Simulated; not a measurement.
# Band gap of AlGaAs2 (zincblende [001] superlattice) from density functionals to GW

Wanted: a ladder of band gaps for AlGaAs2 (zincblende [001] superlattice), from density functionals to G0W0.

Program: an electronic-structure code. Level of theory: density functionals, hybrids and G0W0, plane waves, PAW. Results are calculated unless marked as measured.

### 1. The starting structure

The cell holds 12 atoms: 3 Ga, 6 As and 3 Al. Cell: a = 4.012 Å, b = 4.012 Å, c = 16.964 Å, α = 90.0°, β = 90.0°, γ = 90.0°. It derives from GaAs. Regions: GaAs, 6 atoms (3 Ga and 3 As); AlAs, 6 atoms (3 Al and 3 As). The structure's axis is c.

The structure was relaxed with PBEsol. The runs that relaxed it are not among those shown. The default PAW set here is soft_1. Its files were made with PBE; for other functionals the partial waves and projectors stay those of PBE.

### 2. PBEsol on the 6×6×2 mesh

Levels along a band path and on the mesh show where this functional puts the band edges.

This step: DFT, PBEsol, plane waves, PAW.

Input file input.yaml:

```yaml
crystal:
  lattice:
    - [4.0119392945, 0.0, 0.0]
    - [0.0, 4.0119825567, 0.0]
    - [0.0, 0.0, 16.9639990008]
  atoms:
    - { symbol: Ga, position: [0.0, 0.0, 0.041883131] }
    - { symbol: As, position: [0.5, 0.0, 0.1250030985] }
    - { symbol: Ga, position: [0.5, 0.5, 0.2080747316] }
    - { symbol: As, position: [0.0, 0.5, 0.2911462969] }
    - { symbol: Ga, position: [0.0, 0.0, 0.3742615825] }
    - { symbol: As, position: [0.5, 0.0, 0.4576570677] }
    - { symbol: Al, position: [0.5, 0.5, 0.5409535735] }
    - { symbol: As, position: [0.0, 0.5, 0.6244927567] }
    - { symbol: Al, position: [0.0, 0.0, 0.7080706728] }
    - { symbol: As, position: [0.5, 0.0, 0.7916495587] }
    - { symbol: Al, position: [0.5, 0.5, 0.8751865784] }
    - { symbol: As, position: [0.0, 0.5, 0.958483386] }
kpoints:
  mp_grid: { grid: [6, 6, 2] }
  band_path:
    path:
      - [[0.0, 0.0, 0.0], [0.5, 0.0, 0.0], [0.5, 0.5, 0.0], [0.0, 0.5, 0.0], [0.0, 0.0, 0.0], [0.0, 0.0, 0.5], [0.5, 0.0, 0.5], [0.5, 0.5, 0.5], [0.0, 0.5, 0.5], [0.0, 0.0, 0.5]]
      - [[0.5, 0.0, 0.0], [0.5, 0.0, 0.5]]
      - [[0.0, 0.5, 0.0], [0.0, 0.5, 0.5]]
      - [[0.5, 0.5, 0.0], [0.5, 0.5, 0.5]]
    npoints: 10
hamiltonian:
  xc: pbesol
  pseudopotentials: { kind: paw, paw: { folder: "./paw" } }
scf:
  occupations: { method: fermi_dirac, width: 0.02 }
  n_extra_bands: 8
output:
  eigenvalues: true
  forces: true
  stress: true
  write_density: true
  write_potential: true
  elf: true
  volumetric_format: npy
```

Run with:

```
dft run input.yaml --threads 3 --pin off --max-ram 92160MiB --backend cuda --events-out ev --progress --plain --runs-dir out --devices 1 --max-vram 13GiB
```

Numbers of over 12 decimals in the logs are rounded to 6 here.

Output:

```text
Warning: 4 symmetry operations that the atoms keep within the bar at which the run's group was sought (crystal.symmetry.tolerance 1.0e-5, or twice it) were not taken beside the 4 unitary ones that the detection took (of a slab, those that keep its plane). If the more symmetric cell is meant, write the vectors of crystal.lattice to more decimals, or, with the positions in fractional coordinates, give it by lengths and [...]
Warning: <dir> the record states the generating functional pbe (its physics header spells it `PBE`), which answers neither for hamiltonian.xc's functional nor for the pbesol family's — results may be inconsistent (PPs are generated against a specific XC)
Warning: <dir> the record states the generating functional pbe (its physics header spells it `PBE`), which answers neither for hamiltonian.xc's functional nor for the pbesol family's — results may be inconsistent (PPs are generated against a specific XC)
Warning: <dir> the record states the generating functional pbe (its physics header spells it `PBE`), which answers neither for hamiltonian.xc's functional nor for the pbesol family's — results may be inconsistent (PPs are generated against a specific XC)
scf.n_extra_bands = 8 over 69 filled bands (N_el = 138.0): the run solves 77 bands
GPUs: using 1 of 1 available (devices: 1).
Engine: dft, x86_64-unknown-linux-gnu
Pseudopotentials: kind: paw
Pseudopotential: Ga, paw, valence charge 13, recommended cutoff 420 eV (normal), <dir>
Pseudopotential: As, paw, valence charge 15, recommended cutoff 420 eV (normal), <dir>
Pseudopotential: Al, paw, valence charge 3, recommended cutoff 420 eV (normal), <dir>
Functional definition: PBEsol
  exchange = pbesol_x
  correlation = pbesol_c
device memory: the entry about to start is reckoned to put 6.1 GiB on a device that reports 78.5 GiB free (of which the cap on the GPU budget leaves the run 13.0 GiB)
GPU FFT provider: cuFFT
GPU libraries: cuBLAS 13.8.2, cuFFT 12.4.0, cuSOLVER 12.3.4
Crystal: 12 atoms, lattice volume = 273.050 Å³
Basis set: ecut = 420 eV, 5297 PW (Γ), exchange–correlation on 54×54×240 points (8 copies of the dense FFT grid, shifted against one another)
Bands: 77, of which v1, the nominal top of the filled ones, is band 69 counted from 1 (68 counted from 0)
Symmetry: 4 space group operations
Space group: Pmm2 (ITA 25), of the structure as read, at distance tolerance 6.5e-5 Å
k-points: 32 of 72
Non-local potential: Ga, projectors of the file, l = 0: 2, l = 1: 2, l = 2: 3, l = 3: 1
Non-local potential: As, projectors of the file, l = 0: 2, l = 1: 2, l = 2: 3, l = 3: 1
Non-local potential: Al, projectors of the file, l = 0: 2, l = 1: 2, l = 2: 1
PAW form: soft (Blöchl's): semilocal exchange-correlation on the pseudo side does not see the compensation charge
PAW frozen core: Ga, regenerated for the run's functional, and the local potential with it (the file was generated under x = pbe(κ = 0.804, μ = 0.219515), c = pbe(β = 0.066725))
PAW frozen core: As, regenerated for the run's functional, and the local potential with it (the file was generated under x = pbe(κ = 0.804, μ = 0.219515), c = pbe(β = 0.066725))
PAW frozen core: Al, regenerated for the run's functional, and the local potential with it (the file was generated under x = pbe(κ = 0.804, μ = 0.219515), c = pbe(β = 0.066725))
PAW one-centre angular grid: Ga, 590 points (default); XC on 64 Gauss nodes
PAW one-centre angular grid: As, 590 points (default); XC on 64 Gauss nodes
PAW one-centre angular grid: Al, 110 points (default); XC on 64 Gauss nodes
Initial density: superposition of atomic densities (chi_scale 0.1, normalization cell, long waves kept (reshape's long-wave potential 0.42 eV rms))
Initial wavefunctions: pseudopotential atomic-orbital guess
GPU buffer pool allocated for 87480 grid points (all kernels)
GPU transforms: local potential and band sums: pruned to the plane-wave sphere, on 27×27×120
Functional: x = pbesol(κ = 0.804, μ = 0.123457), c = pbesol(β = 0.046)
SCF iter   1: F=—  HF=-41686.913015 eV  |F-HF|=—  |Δ(HF+E_count)|=         —  Δρ=4.15e-2  dr2=4.27e0  ethr=3.10e-3  ⟨swp⟩=6.3  Hψ=9177  notcnv=0
preconditioner: auto → Resta (q_TF=auto, 2.435 Å⁻¹)  ε∞=3.7  [insulator: Δε(μ)=1.127 eV  Ē_g=12.031 eV  σ=0.020 eV  W_gap=1.00  n_scr=76 (ndim 8)  ℏωp=19.8 eV  f_vac=0.000  D(μ)=0.00/eV (n_scr^D=0)  ε∞_Penn≈3.7]
SCF iter   2: F=—  HF=-41686.221019 eV  |F-HF|=—  |Δ(HF+E_count)|=   6.92e-1  Δρ=2.26e-2  dr2=1.14e0  ethr=3.09e-3  ⟨swp⟩=2.3  Hψ=3123  notcnv=0  defer=83
SCF iter   3: F=—  HF=-41685.985295 eV  |F-HF|=—  |Δ(HF+E_count)|=   2.36e-1  Δρ=6.16e-3  dr2=5.36e-1  ethr=8.24e-4  ⟨swp⟩=3.2  Hψ=4192  notcnv=0  defer=82
SCF iter   4: F=—  HF=-41685.902378 eV  |F-HF|=—  |Δ(HF+E_count)|=   8.29e-2  Δρ=2.00e-3  dr2=1.06e-2  ethr=3.88e-4  ⟨swp⟩=2.9  Hψ=4673  notcnv=0  defer=81
SCF iter   5: F=—  HF=-41685.908070 eV  |F-HF|=—  |Δ(HF+E_count)|=   5.69e-3  Δρ=5.48e-4  dr2=1.14e-3  ethr=7.71e-6  ⟨swp⟩=2.0  Hψ=4766  notcnv=0  defer=81
SCF iter   6: F=—  HF=-41685.908054 eV  |F-HF|=—  |Δ(HF+E_count)|=   1.64e-5  Δρ=2.09e-4  dr2=1.74e-4  ethr=8.26e-7  ⟨swp⟩=2.0  Hψ=4642  notcnv=0  defer=81
SCF iter   7: F=—  HF=-41685.907836 eV  |F-HF|=—  |Δ(HF+E_count)|=   2.18e-4  Δρ=1.21e-4  dr2=4.33e-5  ethr=1.26e-7  ⟨swp⟩=2.0  Hψ=4591  notcnv=0  defer=81
SCF iter   8: F=—  HF=-41685.908293 eV  |F-HF|=—  |Δ(HF+E_count)|=   4.57e-4  Δρ=4.45e-5  dr2=4.87e-6  ethr=3.13e-8  ⟨swp⟩=2.0  Hψ=4610  notcnv=0  defer=81
SCF iter   9: F=—  HF=-41685.908295 eV  |F-HF|=—  |Δ(HF+E_count)|=   2.60e-6  Δρ=8.45e-6  dr2=1.80e-7  ethr=3.53e-9  ⟨swp⟩=2.0  Hψ=3563  notcnv=0  defer=81
SCF iter  10: F=—  HF=-41685.908296 eV  |F-HF|=—  |Δ(HF+E_count)|=   1.41e-7  Δρ=4.24e-6  dr2=3.85e-8  ethr=7.25e-11  ⟨swp⟩=15.3  Hψ=21211  notcnv=0
SCF iter  11: F=-41685.908296 eV  HF=-41685.908296 eV  |F-HF|=3.01e-9  |Δ(HF+E_count)|=   3.22e-8  Δρ=1.87e-6  dr2=7.86e-9  ethr=2.79e-11  ⟨swp⟩=8.1  Hψ=19114  notcnv=0
SCF 1 converged in 11 iterations: F = -41685.908296 eV  dr2 = 7.86e-9
[...]
device memory: the entry about to start is reckoned to put 5.1 GiB on a device that reports 64.5 GiB free (of which the cap on the GPU budget leaves the run 13.0 GiB)
NSCF: frozen V_eff on 124 k-points
SCF converged after 11 iterations
Free energy (F): -41685.908296 eV
Harris-Foulkes:  -41685.908296 eV  (|F-HF|=3.01e-9)
Internal energy: -41685.908296 eV  (E = F + TS)
E sigma→0 (E₀):  -41685.908296 eV
Fermi energy:    7.404315 eV
--- Per-component energies (eV) ---
  E_band       = -1817.794725
  E_kinetic    = 991.451894
  E_local      = -22223.396614  (includes V_loc(G=0)·N_el)
  E_nonlocal   = -2597.473624
  E_hartree    = 12311.257386
  E_xc         = -720.560803
  E_vxc        = -698.662554  (∫ρ·V_xc dr)
  E_paw        = -19053.915781  (= ΣΔE_a)
  E_vpaw       = -1912.232439  (= ΣTr[D̂ρ^β])
  E_aug_tail   = -0.000813  (compensation charges beyond the density's cutoff)
  E_ewald      = -10401.714878
  E_core_change = 8.444936  (= ΣΔE_core)
  E_smearing   = -0.000000  (= −TS)
  E_closure    = 0.000000  (closes the sum)
  Σ components = -41685.908296   (vs F -41685.908296, Δ=0.00e0)
--- Forces (eV/Å), atoms counted from 1 ---
  atom   1  Ga     0.00000000     0.00000000     0.00029153
  atom   2  As     0.00000000     0.00000000    -0.00029083
  atom   3  Ga     0.00000000     0.00000000    -0.00015065
  atom   4  As     0.00000000     0.00000000    -0.00003909
  atom   5  Ga     0.00000000     0.00000000    -0.00042610
  atom   6  As     0.00000000     0.00000000    -0.00098973
  atom   7  Al     0.00000000     0.00000000    -0.00055676
  atom   8  As     0.00000000     0.00000000     0.00013992
  atom   9  Al     0.00000000     0.00000000    -0.00002014
  atom  10  As     0.00000000     0.00000000    -0.00025777
  atom  11  Al     0.00000000     0.00000000     0.00068529
  atom  12  As     0.00000000     0.00000000     0.00161439
  max |Σ_I F_I| component: 5.69e-8 eV/Å
--- Stress (GPa, compression-positive) ---
       -0.002647       0.000000       0.000000
        0.000000      -0.003999       0.000000
        0.000000       0.000000      -0.006259
  P = ⅓ Tr σ = -0.0043 GPa (-0.043 kbar)
--- Band table (eV; the first three rows and the last of 32) ---
  k-point 0: bands = [... 65 lower, 5.9417, 6.8498, 6.8606, 6.8607, 7.9287, 8.1207, 8.4934, 8.5858, ... 4 higher]
  k-point 1: bands = [... 65 lower, 6.4145, 6.4146, 6.6830, 6.6831, 8.0884, 8.4110, 8.7072, 8.8173, ... 4 higher]
  k-point 2: bands = [... 65 lower, 6.0369, 6.1139, 6.3115, 6.7711, 8.5475, 8.9478, 9.0519, 9.0909, ... 4 higher]
  k-point 31: bands = [... 65 lower, 4.2099, 4.2100, 4.2355, 4.2355, 8.5460, 8.5460, 8.8660, 8.8660, ... 4 higher]
```

It took 30 s on 1 × NVIDIA H100 80GB HBM3 (shared by 6 runs) with 3 threads of AMD EPYC 7R13 (Zen 3), shared host; peak memory 1.2 GiB.

In the SCF lines HF is the Harris–Foulkes energy and dr2 the Hartree energy of the density residual, in eV; the loop may stop once dr2 is under the threshold and the program's other checks hold. Hψ counts applications of the Hamiltonian.

Numbers from this step:

```
pressure             : -0.004302 GPa
filled bands         : 69
gap                  : 1.068 eV
valence top at       : Γ
conduction bottom at : Γ
least direct gap     : 1.068 eV
```

Over mesh and path the gap is 1.068 eV, direct, at k = Γ. The program's warnings for this run: near symmetry operations not taken; pseudo functional mismatch.

### 3. PBEsol+SOC on the 6×6×2 mesh

This run has two-component orbitals with spin-orbit coupling.

This step: DFT, PBEsol with spin-orbit coupling, plane waves, PAW.

input.yaml, as its differences from that of step 2:

```diff
@@ -22,13 +22,20 @@
     path:
-      - [[0.0, 0.0, 0.0], [0.5, 0.0, 0.0], [0.5, 0.5, 0.0], [0.0, 0.5, 0.0], [0.0, 0.0, 0.0], [0.0, 0.0, 0.5], [0.5, 0.0, 0.5], [0.5, 0.5, 0.5], [0.0, 0.5, 0.5], [0.0, 0.0, 0.5]]
-      - [[0.5, 0.0, 0.0], [0.5, 0.0, 0.5]]
-      - [[0.0, 0.5, 0.0], [0.0, 0.5, 0.5]]
-      - [[0.5, 0.5, 0.0], [0.5, 0.5, 0.5]]
-    npoints: 10
+      - [0.0, 0.0, 0.0]
+      - [0.5, 0.0, 0.0]
+      - [0.5, 0.5, 0.0]
+      - [0.0, 0.5, 0.0]
+      - [0.0, 0.0, 0.5]
+      - [0.5, 0.0, 0.5]
+      - [0.5, 0.5, 0.5]
+      - [0.0, 0.5, 0.5]
+    npoints: 1
 hamiltonian:
   xc: pbesol
-  pseudopotentials: { kind: paw, paw: { folder: "./paw" } }
+  pseudopotentials: { kind: paw_fr, paw: { folder: "./paw" } }
 scf:
   occupations: { method: fermi_dirac, width: 0.02 }
-  n_extra_bands: 8
+  n_extra_bands: 16
+magnetization:
+  noncollinear: true
+  spin_orbit: true
 output:
@@ -37,5 +44 @@
   stress: true
-  write_density: true
-  write_potential: true
-  elf: true
-  volumetric_format: npy
```

Output:

```text
[...]
GPUs: using 1 of 1 available (devices: 1).
[...]
non-collinear run that drives no moment, with spin-orbit: no starting moment large enough to seed its density (crystal.atoms[].spin), no starting occupations that ask for one, no magnetisation constraint and no magnetic field, so the semilocal B_xc is pinned to zero
[...]
GPU FFT provider: cuFFT
GPU libraries: cuBLAS 13.8.2, cuFFT 12.4.0, cuSOLVER 12.3.4
Crystal: 12 atoms, lattice volume = 273.050 Å³
Basis set: ecut = 420 eV, 5297 PW (Γ), exchange–correlation on 54×54×240 points (8 copies of the dense FFT grid, shifted against one another)
Bands: 154, of which v1, the nominal top of the filled ones, is band 138 counted from 1 (137 counted from 0)
Symmetry: 4 space group operations + 4 with time reversal
[...]
k-points: 32 of 72
[...]
atom   8  As     0.00000000     0.00000000     0.00010644
  atom   9  Al     0.00000000     0.00000000    -0.00001899
  atom  10  As     0.00000000     0.00000000    -0.00022559
  atom  11  Al     0.00000000     0.00000000     0.00071919
  atom  12  As     0.00000000     0.00000000     0.00204449
  max |Σ_I F_I| component: 3.32e-8 eV/Å
--- Stress (GPa, compression-positive) ---
       -0.008252       0.000000       0.000000
        0.000000      -0.009604       0.000000
        0.000000       0.000000      -0.011006
  P = ⅓ Tr σ = -0.0096 GPa (-0.096 kbar)
--- Band table (eV; the first three rows and the last of 32) ---
  k-point 0: bands = [... 134 lower, 6.9566, 6.9566, 6.9648, 6.9648, 7.9304, 7.9304, 8.1203, 8.1203, ... 12 higher]
  k-point 1: bands = [... 134 lower, 6.6065, 6.6065, 6.7785, 6.7785, 8.0881, 8.0881, 8.4111, 8.4111, ... 12 higher]
  k-point 2: bands = [... 134 lower, 6.2931, 6.3129, 6.7866, 6.7907, 8.5431, 8.5510, 8.9427, 8.9533, ... 12 higher]
  k-point 31: bands = [... 134 lower, 4.2586, 4.2586, 4.2774, 4.2774, 8.5438, 8.5438, 8.5457, 8.5457, ... 12 higher]
[key lines of the parts left out:]
SCF converged after 10 iterations
Magnetization: |M| = 0.0000 μB,  M = (+0.0000, +0.0000, +0.0000) μB
Free energy (F): -41686.864091 eV
Fermi energy:    7.452653 eV
```

Run time: 30 s. Hardware: 1 × NVIDIA H100 80GB HBM3 (shared by 6 runs) with 3 threads; peak memory 1.3 GiB.

Numbers from this step:

```yaml
pressure: -0.009621 GPa
gap: 0.9656 eV
valence_top_at: Γ
conduction_bottom_at: Γ
least_direct_gap: 0.9656 eV
```

Over mesh and listed points the gap is 0.966 eV, direct, at k = Γ. PBEsol+SOC against PBEsol: 0.966 − 1.068 = −0.102 eV, with the same mesh, set of files (read in its fully relativistic form for the spin-orbit run) and cutoff, and both edges at the same k points. The spin-orbit run sees mesh and listed points alone, so its gap is an upper bound: the coupling can move an edge off these points, the more so as this crystal has no centre of inversion, and the change over the zone, its sign included where it is small, is not known. The program's warnings for this run: near symmetry operations not taken; pseudo functional mismatch.

### 4. HSE06 on the 4×4×2 mesh

HSE06 mixes in a quarter of exact exchange at short range.

This step: DFT, HSE06, plane waves, PAW.

input.yaml, as its differences from that of step 3:

```diff
@@ -19,3 +19,3 @@
 kpoints:
-  mp_grid: { grid: [6, 6, 2] }
+  mp_grid: { grid: [4, 4, 2] }
   band_path:
@@ -32,13 +32,8 @@
 hamiltonian:
-  xc: pbesol
-  pseudopotentials: { kind: paw_fr, paw: { folder: "./paw" } }
+  xc: hse06
+  pseudopotentials: { kind: paw, paw: { folder: "./paw" } }
 scf:
-  occupations: { method: fermi_dirac, width: 0.02 }
-  n_extra_bands: 16
-magnetization:
-  noncollinear: true
-  spin_orbit: true
+  occupations: { method: fixed }
+  n_extra_bands: 8
 output:
   eigenvalues: true
-  forces: true
-  stress: true
```

Output:

```text
[...]
GPUs: using 1 of 1 available (devices: 1).
[...]
davidson cushion auto → on  (no smearing: the cushion is to keep the highest requested band from converging to the state above it; pin scf.eigensolver.cushion to override)
[...]
GPU FFT provider: cuFFT
GPU libraries: cuBLAS 13.8.2, cuFFT 12.4.0, cuSOLVER 12.3.4
Crystal: 12 atoms, lattice volume = 273.050 Å³
Basis set: ecut = 420 eV, 5297 PW (Γ)
[...]
E sigma→0 (E₀):  -42113.622316 eV
Fermi energy:    6.563872 eV
[...]
--- Band table (eV; the first three rows and the last of 18) ---
  k-point 0: bands = [... 65 lower, 5.5694, 6.5496, 6.5496, 6.5639, 8.5487, 8.5823, 8.9530, 9.0314, ... 4 higher]
  k-point 1: bands = [... 65 lower, 6.0735, 6.0736, 6.3685, 6.3686, 8.5243, 8.8419, 9.2577, 9.3010, ... 4 higher]
  k-point 2: bands = [... 65 lower, 5.6644, 5.8328, 5.8503, 6.3075, 9.2571, 9.3227, 9.3525, 9.8154, ... 4 higher]
  k-point 17: bands = [... 65 lower, 3.7121, 3.7122, 3.7240, 3.7241, 8.9785, 8.9785, 9.3028, 9.3028, ... 4 higher]
[key lines of the parts left out:]
Free energy (F): -42113.622316 eV
```

Elapsed: 88 s, on 1 × NVIDIA H100 80GB HBM3 (shared by 6 runs) with 3 threads; peak memory 1.8 GiB; 2 min of CPU time.

This step gave:

* gap: 1.960 eV
* valence top at: Γ
* conduction bottom at: Z
* least direct gap: 1.985 eV
* exact-exchange fraction: 0.25

Over mesh and listed points the gap is 1.960 eV, from k = Γ to k = (0.000, 0.000, 0.500). The least direct gap found is 1.985 eV, at k = Γ. HSE06 against PBEsol: 1.960 − 1.068 = +0.892 eV. The runs also differ in mesh (6×6×2 and 4×4×2), and the conduction bottom lies at another k point, so how much of this comes from the functional alone is not known. The program's warnings for this run: metallic iterate; near symmetry operations not taken.

[end of part 1 of 2]

[Paths, hosts, dates, memory and timing lines, banners, echoed tables and standing remarks are left out of the program output.]

[Logs are printed without paths, hosts, clocks, repeated set-up lines and the standing remarks that a program may print on its own settings, such as how far it seeks lower states.]

[Runs of the session that timed out or met a known fault of the program may be left out.]

[Cells called generated may have been cut or substituted from an entry of the Crystallography Open Database or the Materials Project.]

[Hosts, paths, dates, database ids (printed as entryN), source tags and the programs' standing remarks are cut or masked in the printed files.]

[Where an RPA ε∞ is given, it is that of the G0W0 mesh and is not shown converged in it. Names of k-points follow the symmetry that the program found, which can be lower than the space group named. Band edges on a path are those of the sampled points; other points can move an edge, and change direct to indirect where valleys lie close.]

[Hybrid gaps are those of their k-mesh and are not shown converged in it.]
